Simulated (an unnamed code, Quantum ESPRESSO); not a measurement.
# 1T-BiTeI, 1 layer against a metal electrode: the far face's level over the Fermi level at a withheld member of a series

**Set-up.** Quantum ESPRESSO 7.5, PBE, GBRV ultrasoft. The slab is relaxed neutral under PBE-D3(BJ), then held. ESM with bc3: vacuum below and a metal electrode about 6 Å above the top atoms. Fermi-Dirac smearing of 0.004 Ry and a dense mesh. Charges are set per cell from the starting area. The series steps the charge of the slab (positive: electrons removed).

| charge of the slab | far face's level over the Fermi level (eV) |
| --- | --- |
| 1 ×10¹³ e/cm² | 5.7939 |
| 2 ×10¹³ e/cm² | 5.8250 |
| 3 ×10¹³ e/cm² | 5.8415 |
| 4.5 ×10¹³ e/cm² | 5.8549 |
| 6 ×10¹³ e/cm² | 5.8618 |
| 7 ×10¹³ e/cm² | 5.8644 |

**Question.** What is the far face's level over the Fermi level at 8 ×10¹³ e/cm²?

**Fit.** The rows at 6 ×10¹³ e/cm² and 7 ×10¹³ e/cm² give a slope of (5.8644 − (5.8618))/(7 − (6)) = 0.0026, so a straight line gives 5.8670 eV. A parabola through these and the row at 4.5 ×10¹³ e/cm² gives 5.8654 eV.

**The withheld run.** 5.8671 eV. The line misses by −0.0001 and the parabola by −0.0017 eV. The line does better here.

Caveats: Vacuum fills the gap; ions don't answer the charge; added electrons can spill towards the electrode at the most negative charges. Charges count on the starting cell, which the relaxation changed by some per cent. Members without a usable value, or on the other side of zero field or charge, are not listed.

Wall times in the study that this comes from, which may hold more runs than are used here (Quantum ESPRESSO's pw.x, SCF, PBE, BiTeI, 3 atoms, k-mesh 18×18×1, cutoff 40 Ry): 10 runs, 62 s to 1.8 min each, on 4 MPI ranks of Arm Neoverse V2, shared host.
